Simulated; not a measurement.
# Quasiparticle gap of PtSSe/PtSSe (1T bilayer), part 2 of 2

Wanted: the fundamental gap of PtSSe/PtSSe (1T bilayer) with a many-body correction, and what it costs.

PBEsol, then G0W0 on it, plane waves, PAW. Known limits of the many-body steps: not at the basis limit; coarse mesh for a sheet; no spin polarisation; d states lean on the start; no spin-orbit coupling.

So far. Step 3 (Bands along the symmetry lines): The gap is indirect, with the least direct gap 0.13 eV higher.

**4. The quasiparticle correction**

G0W0 replaces the xc potential by the self-energy, built once from these orbitals. Only a window of levels is corrected, while the sums run over the empty bands that the input names. This step takes PAW set soft_1 files.

This step: G0W0 on PBEsol, plane waves, PAW; PAW set soft_1.

Contents of input.yaml:

```yaml
crystal:
  lattice:
    - [3.5876961505, 0.0, 0.0]
    - [-1.7938480753, 3.1070360074, 0.0]
    - [0.0, 0.0, 40.1]
  atoms:
    - { symbol: Pt, position: [0.0, 0.0, 0.4282011685] }
    - { symbol: S, position: [0.3333333333, 0.6666666667, 0.4580853978] }
    - { symbol: Se, position: [0.6666666667, 0.3333333333, 0.3947773364] }
    - { symbol: Pt, position: [0.6666666667, 0.3333333333, 0.5752254939] }
    - { symbol: S, position: [0.0, 0.0, 0.6052226636] }
    - { symbol: Se, position: [0.3333333333, 0.6666666667, 0.5418687614] }
  periodic: [true, true, false]
kpoints:
  mp_grid: { grid: [6, 6, 1] }
hamiltonian:
  xc: pbesol
  pseudopotentials: { kind: paw, paw: { folder: soft_1 }, xc_functional: pbe }
scf:
  occupations: { method: fixed }
  convergence: { dr2_threshold: 1.0e-10 }
gw:
  n_empty_bands: 659
  ecut_chi: 75.0
  qp_bands: [v2, c2]
  qp_kpoints: band_edges
  screening: { model: contour_deformation }
```

Run with:

```
$ dft run input.yaml --threads 8 --pin off --max-ram 17510MiB --backend cpu --events-out ev --progress --plain --runs-dir out
```

Numbers of over 12 decimals in the logs are rounded to 6 here.

What it wrote:

```text
[...]
Crystal: 6 atoms, lattice volume = 446.999 Å³
Basis set: ecut = 420 eV, 8577 PW (Γ)
Bands: 48, of which v1, the nominal top of the filled ones, is band 40 counted from 1 (39 counted from 0)
Symmetry: 6 space group operations
[...]
k-points: 7 of 36 (time reversal used)
[...]
SCF iter   1: F=—  HF=-37393.376536 eV  |F-HF|=—  |Δ(HF+E_count)|=         —  Δρ=4.60e-2  dr2=1.11e1  ethr=3.10e-3  ⟨swp⟩=7.1  Hψ=1446  notcnv=0  defer=38
[...]
SCF iter  17: F=-37391.161218 eV  HF=-37391.161218 eV  |F-HF|=2.18e-10  |Δ(HF+E_count)|=  1.31e-10  Δρ=6.82e-8  dr2=3.89e-11  ethr=1.00e-12  ⟨swp⟩=23.0  Hψ=2104  notcnv=0
SCF 1 converged in 17 iterations: F = -37391.161218 eV  dr2 = 3.89e-11
[...]
G₀W₀ screening: q 1/7
[... further progress lines ...]
SCF converged after 17 iterations
Free energy (F): -37391.161218 eV
[...]
Internal energy: -37391.161218 eV  (E = F + TS)
E sigma→0 (E₀):  -37391.161218 eV
Fermi energy:    -5.591441 eV
[...]
--- Band table (eV; the first three rows and the last of 7) ---
  k-point 0: bands = [... 36 lower, -6.4057, -6.0310, -5.8298, -5.8298, -3.0796, -3.0796, -2.4990 (-2.4990°), -2.4990 (-2.4990°), ... 4 higher]
  k-point 1: bands = [... 36 lower, -6.4100, -5.8353, -5.7224, -5.5914, -4.4478, -3.8326, -3.4476, -2.8661, ... 4 higher]
  k-point 2: bands = [... 36 lower, -7.1586, -6.7710, -6.5858, -6.1777, -4.3401, -3.5712, -3.5065, -2.9196, ... 4 higher]
  k-point 6: bands = [... 36 lower, -7.3163, -7.1924, -6.5848, -6.4700, -4.5995, -4.0871, -4.0429, -3.4290, ... 4 higher]
  ° read free of the cell's end (the report's vacuum.weakly_bound_levels)
--- G₀W₀: contour deformation, 7 samples at zero and on the imaginary axis and 1 off it, 36 q-points, 659 empty bands' worth ---
  eigenvalues of the whole cell's RPA ε∞ on this k-mesh (on a slab, of 1 + 4πα/V) = 1.2389, 5.6942, 5.6942; static W/v taken at q = 0 is 0.348820
  gw.qp_kpoints: band_edges: 6 of 7 stored k-points solved, in 1 pass; an edge of the gap read off the rows below is read off those points alone
    valence top: of the k-points left out ik 3 came nearest to being solved in a further pass, in band 40 (counted from 1, as in the quasiparticle table): it holds the edge there only if its correction is more favourable than any solved in that band by at least 1.507 eV; those differ by 0.036 eV
    conduction bottom: of the k-points left out ik 3 came nearest to being solved in a further pass, in band 41 (counted from 1, as in the quasiparticle table): it holds the edge there only if its correction is more favourable than any solved in that band by at least 0.966 eV; those differ by 0.041 eV
    ik  band        ε_KS         Σx   Σc(E_QP)       V_xc       Z   E_QP_lin       E_QP  E_QP is
     0    39     -5.8298   -18.1273     1.4921   -16.4515  0.7113    -6.0148    -6.0135  root
     0    40     -5.8298   -18.1273     1.4921   -16.4515  0.7113    -6.0148    -6.0135  root
     0    41     -3.0796   -16.9036    -3.2593   -20.7216  0.6829    -2.5011    -2.5209  root
     0    42     -3.0796   -16.9036    -3.2593   -20.7216  0.6829    -2.5011    -2.5209  root
     1    39     -5.7224   -21.7161     2.4428   -19.0529  0.7033    -5.9449    -5.9428  root
     1    40     -5.5914   -19.0849     1.6149   -17.2925  0.7127    -5.7701    -5.7689  root
     1    41     -4.4478   -16.1701    -2.7201   -19.4078  0.7233    -3.9176    -3.9302  root
     1    42     -3.8326   -16.2078    -2.8254   -19.5711  0.7200    -3.2800    -3.2946  root
     2    39     -6.5858   -22.0985     2.6176   -19.2793  0.6999    -6.7900    -6.7875  root
     2    40     -6.1777   -21.4222     2.4442   -18.7731  0.6985    -6.3847    -6.3826  root
     2    41     -4.3401   -16.6654    -2.8394   -20.0266  0.7189    -3.8050    -3.8182  root
     2    42     -3.5712   -16.5475    -3.0103   -20.0892  0.7042    -3.0266    -3.0397  root
     4    39     -6.0718   -22.4639     2.5205   -19.7584  0.7044    -6.2584    -6.2569  root
     4    40     -5.6356   -20.1754     1.9500   -18.0295  0.7099    -5.8331    -5.8315  root
     4    41     -4.4430   -15.2727    -2.9444   -18.7386  0.7202    -3.9081    -3.9215  root
     4    42     -4.2720   -16.2761    -2.9711   -19.7863  0.7182    -3.7180    -3.7329  root
     5    39     -6.7566   -22.8137     2.7970   -19.8191  0.6958    -6.9564    -6.9541  root
     5    40     -6.2399   -22.9503     2.7761   -19.9683  0.6994    -6.4479    -6.4457  root
     5    41     -4.3927   -15.8596    -2.9441   -19.3238  0.7167    -3.8588    -3.8727  root
     5    42     -3.8639   -16.1865    -3.0941   -19.8236  0.7115    -3.3047    -3.3208  root
     6    39     -6.5848   -25.1351     3.1817   -21.7793  0.7004    -6.7601    -6.7588  root
     6    40     -6.4700   -25.4766     3.5271   -21.7364  0.6871    -6.6857    -6.6830  root
     6    41     -4.5995   -16.1302    -3.0118   -19.6804  0.7162    -4.0467    -4.0610  root
     6    42     -4.0871   -15.9336    -3.2686   -19.7597  0.7113    -3.5107    -3.5296  root
```

Wall time 12 min (8 threads of Arm Neoverse V1, shared host); peak memory 16 GiB; 1.5 h of CPU time.

Numbers from this step:

| Item | Value |
| --- | --- |
| bands summed | 699 |
| plane waves in the screening matrix | 711 |
| q-points in the mesh | 36 |
| G0W0 gap on the mesh | 1.708 eV |
| k of the valence top | 0, 0.1667, 0 |
| k of the conduction bottom | 0.3333, 0.3333, 0 |
| starting gap on the mesh | 0.9920 eV |
| Z at the valence top | 0.7127 |
| Z at the conduction bottom | 0.7162 |
| least direct G0W0 gap on the computed points | 1.839 eV |

The gap on the mesh goes from 0.99 eV to 1.71 eV, a correction of +0.72 eV. Between the two edge states, bare exchange in place of the xc potential would open the gap by 5.34 eV, and correlation takes back 4.63 eV. The start differs from the 0.83 eV found before because this mesh misses an edge.

Limits: finite bands, cutoff and mesh; coarse mesh for a sheet; no spin polarisation; d states lean on the start; no spin-orbit coupling. v1 is the top filled band, c1 the lowest empty one. The levels before and after the correction (eV, zero at the valence-band top of each column):

```tsv
	conduction bottom	valence top
Kohn-Sham	0.99	0.00
G0W0	1.71	0.00
```

```tsv
	level	occupation	energy (eV)
Kohn-Sham	(0 0.167 0) v2	2	-0.131
Kohn-Sham	(0 0.167 0) v1	2	0.000
Kohn-Sham	(0 0.167 0) c1	0	1.144
Kohn-Sham	(0 0.167 0) c2	0	1.759
Kohn-Sham	(0.333 0.333 0) v2	2	-0.993
Kohn-Sham	(0.333 0.333 0) v1	2	-0.879
Kohn-Sham	(0.333 0.333 0) c1	0	0.992
Kohn-Sham	(0.333 0.333 0) c2	0	1.504
G0W0	(0 0.167 0) v2	2	-0.174
G0W0	(0 0.167 0) v1	2	0.000
G0W0	(0 0.167 0) c1	0	1.839
G0W0	(0 0.167 0) c2	0	2.474
G0W0	(0.333 0.333 0) v2	2	-0.990
G0W0	(0.333 0.333 0) v1	2	-0.914
G0W0	(0.333 0.333 0) c1	0	1.708
G0W0	(0.333 0.333 0) c2	0	2.239
```

The parts of the quasiparticle energy at the two band edges (eV; QP = start + Σx + Σc − Vxc):

```tsv
run	edge	start	Σx	Σc	Vxc	Z	QP
G0W0	valence top	-5.59	-19.08	1.61	-17.29	0.71	-5.77
G0W0	conduction bottom	-4.60	-16.13	-3.01	-19.68	0.72	-4.06
```

**5. What spin-orbit coupling does to the gap**

The many-body steps leave out spin-orbit coupling, so its effect is taken from a two-component run, with twice the bands.

This step: DFT, PBEsol with spin-orbit coupling, plane waves, PAW; PAW set soft_1.

input.yaml: that of step 4 with these lines changed.

```diff
@@ -15,13 +15,23 @@
   mp_grid: { grid: [6, 6, 1] }
+  band_path:
+    path:
+      - [0.0, 0.0, 0.0]
+      - [0.5, 0.0, 0.0]
+      - [0.3333333333, 0.3333333333, 0.0]
+      - [0.1, 0.1, 0.0]
+      - [0.25, 0.0, 0.0]
+      - [0.2, 0.0, 0.0]
+    npoints: 1
 hamiltonian:
   xc: pbesol
-  pseudopotentials: { kind: paw, paw: { folder: soft_1 }, xc_functional: pbe }
+  pseudopotentials: { kind: paw_fr, paw: { folder: soft_1 }, xc_functional: pbe }
 scf:
-  occupations: { method: fixed }
-  convergence: { dr2_threshold: 1.0e-10 }
-gw:
-  n_empty_bands: 659
-  ecut_chi: 75.0
-  qp_bands: [v2, c2]
-  qp_kpoints: band_edges
-  screening: { model: contour_deformation }
+  occupations: { method: fermi_dirac, width: 0.02 }
+  n_extra_bands: 12
+magnetization:
+  noncollinear: true
+  spin_orbit: true
+output:
+  eigenvalues: true
+  forces: true
+  stress: true
```

What it wrote:

```text
[...]
non-collinear run that drives no moment, with spin-orbit: no starting moment large enough to seed its density (crystal.atoms[].spin), no starting occupations that ask for one, no magnetisation constraint and no magnetic field, so the semilocal B_xc is pinned to zero
Crystal: 6 atoms, lattice volume = 446.999 Å³
Basis set: ecut = 420 eV, 8577 PW (Γ), exchange–correlation on 48×48×540 points (8 copies of the dense FFT grid, shifted against one another)
Bands: 92, of which v1, the nominal top of the filled ones, is band 80 counted from 1 (79 counted from 0)
Symmetry: 6 space group operations + 6 with time reversal
[...]
k-points: 7 of 36 (time reversal used)
Projection manifold: j_resolved (fully-relativistic pseudo-atomic orbitals)
[...]
SCF iter   1: F=—  HF=-37461.959943 eV  |F-HF|=—  |Δ(HF+E_count)|=         —  Δρ=4.78e-2  dr2=1.24e1  dr2_m=0.00e0 (ungated)  ethr=3.10e-3  |M|=0.00e0 ∫|m|=0.00e0 μB  |m|>n=0.0e0 m-floor=0.0e0 τ_xc=0.0e0  β_m=0.30  ⟨swp⟩=19.1  Hψ=4737  notcnv=0
[...]
spin=Noncollinear: Resta preconditioning applied to the charge; magnetization (m_x, m_y, m_z) channels mix plain (no charge-response kernel on spin).
SCF iter   2: F=—  HF=-37459.622926 eV  |F-HF|=—  |Δ(HF+E_count)|=    2.34e0  Δρ=1.72e-2  dr2=5.46e-1  dr2_m=0.00e0 (ungated)  ethr=3.10e-3  |M|=0.00e0 ∫|m|=0.00e0 μB  |m|>n=0.0e0 m-floor=0.0e0 τ_xc=0.0e0  β_m=0.32  ⟨swp⟩=4.1  Hψ=1653  notcnv=0  defer=28
[...]
SCF iter  13: F=-37459.493527 eV  HF=-37459.493527 eV  |F-HF|=5.47e-8  |Δ(HF+E_count)|=   1.95e-8  Δρ=3.44e-6  dr2=8.96e-8  dr2_m=0.00e0 (ungated)  ethr=1.25e-10  |M|=0.00e0 ∫|m|=0.00e0 μB  |m|>n=0.0e0 m-floor=0.0e0 τ_xc=0.0e0  ⟨swp⟩=20.1  Hψ=4272  notcnv=0
SCF 1 converged in 13 iterations: F = -37459.493527 eV  dr2 = 8.96e-8
[...]
SCF converged after 13 iterations
Magnetization: |M| = 0.0000 μB,  M = (+0.0000, +0.0000, +0.0000) μB
Absolute magnetization: 0.0000 μB (∫|m|)
  site 0: m = (+0.0000, +0.0000, +0.0000) μB, |m| = 0.0000 μB  (R = 0.99 Å)
  site 1: m = (+0.0000, +0.0000, +0.0000) μB, |m| = 0.0000 μB  (R = 0.99 Å)
  site 2: m = (+0.0000, +0.0000, +0.0000) μB, |m| = 0.0000 μB  (R = 1.02 Å)
  site 3: m = (+0.0000, +0.0000, +0.0000) μB, |m| = 0.0000 μB  (R = 0.99 Å)
  site 4: m = (+0.0000, +0.0000, +0.0000) μB, |m| = 0.0000 μB  (R = 0.99 Å)
  site 5: m = (+0.0000, +0.0000, +0.0000) μB, |m| = 0.0000 μB  (R = 1.02 Å)
Free energy (F): -37459.493527 eV
[...]
Internal energy: -37459.493527 eV  (E = F + TS)
E sigma→0 (E₀):  -37459.493527 eV
Fermi energy:    -5.038811 eV
[...]
--- Forces (eV/Å), atoms counted from 1 ---
  atom   1  Pt     0.00000000    -0.00000000    -0.07388242
  atom   2  S     -0.00000000     0.00000000    -0.02522479
  atom   3  Se    -0.00000000     0.00000000    -0.08983977
  atom   4  Pt    -0.00000000     0.00000000     0.08612729
  atom   5  S     -0.00000000     0.00000000     0.07093577
  atom   6  Se     0.00000000     0.00000000     0.03177462
  max |Σ_I F_I| component: 1.09e-4 eV/Å
--- 2D stress c σ (N/m, compression-positive) ---
        2.509262       0.000000       0.000000
        0.000000       2.509262       0.000000
        0.000000       0.000000       0.000000
  P = ½ c Tr σ = 2.5093 N/m
--- Band table (eV; the first three rows and the last of 7) ---
  k-point 0: bands = [... 76 lower, -5.9073, -5.9073, -5.6870, -5.6870, -3.1450, -3.1450, -3.0063, -3.0063, ... 8 higher]
  k-point 1: bands = [... 76 lower, -5.6631, -5.6080, -5.5793, -5.5176, -4.4551, -4.4113, -3.8422, -3.8111, ... 8 higher]
  k-point 2: bands = [... 76 lower, -6.5654, -6.5340, -6.1432, -6.0449, -4.3380, -4.2903, -3.5743, -3.5729, ... 8 higher]
  k-point 6: bands = [... 76 lower, -6.6163, -6.5355, -6.5248, -6.3531, -4.5816, -4.5744, -4.1185, -4.0283, ... 8 higher]
  ° read free of the cell's end (the report's vacuum.weakly_bound_levels)
```

It took 34 s on 8 threads; peak memory 4 GiB.

This step gave:

```yaml
gap: 0.7501 eV
valence_top_at: k = (0.100, 0.100, 0.000)
conduction_bottom_at: k = (0.250, 0.000, 0.000)
least_direct_gap: 0.8470 eV
cell_height: 40.1 Å
thickness_between_outer_atoms: 8.439 Å
ionisation_potential_top_face: 6.132 eV
electron_affinity_top_face: 5.382 eV
```

The gap stands −0.08 eV against PBEsol.

With spin-orbit coupling the PBEsol gap goes from 0.829 eV to 0.750 eV, a change of −0.078 eV, read at the same corners and edge points and on the mesh. Added to the G0W0 gap, 1.708 eV, it gives 1.629 eV.

**6. What came out**

* PBEsol gap: 0.83 eV, indirect
* G0W0 gap on the mesh: 1.71 eV, from k = (0.000, 0.167, 0.000) to k = (0.333, 0.333, 0.000)
* with the spin-orbit change: 1.63 eV
* GW settings: 6×6×1 mesh, 659 empty bands, screening to 75 eV, PAW set soft_1 files
* known limits: not at the basis limit; coarse mesh for a sheet; no spin polarisation; d states lean on the start

What this shows: The starting gap on the GW mesh lies 0.16 eV above that of the first step, which used other files or more points, so the gap over the zone is lower by roughly that much. G0W0 changes the gap by +0.72 eV, from 0.99 eV to 1.71 eV on the mesh: the valence edge shifts by −0.18 eV and the conduction edge by +0.54 eV on the run's own scale; in a sheet such absolute shifts are far from their band limit. Z is 0.71 and 0.72 at the edges, as usual for well-defined quasiparticles. The GW step took 12 min, about 88 times the 8 s of the PBEsol step. The run is at finite bands, cutoff and mesh; with a second rung (306 bands and 41 eV gave 1.64 eV, 699 bands and 75 eV 1.71 eV), a line in one over the bands estimates the limit at 1.76 eV on this mesh. The mesh in the plane is coarse for a sheet; gap and any exciton binding can still move on denser ones. The runs have no spin polarisation. For a closed low-spin shell that is the natural state; where a d or f shell is open it is a constraint, and the gap is then not the crystal's own. With d states at the gap, one-shot GW leans hard on its start.

[Paths, hosts, dates, memory and timing lines, banners, echoed tables and standing remarks are left out of the program output.]

[Logs are printed without paths, hosts, clocks, repeated set-up lines and the standing remarks that a program may print on its own settings, such as how far it seeks lower states.]

[Runs of the session that timed out or met a known fault of the program may be left out.]

[Cells called generated may have been cut or substituted from an entry of the Crystallography Open Database or the Materials Project.]

[Hosts, paths, dates, database ids (printed as entryN), source tags and the programs' standing remarks are cut or masked in the printed files.]
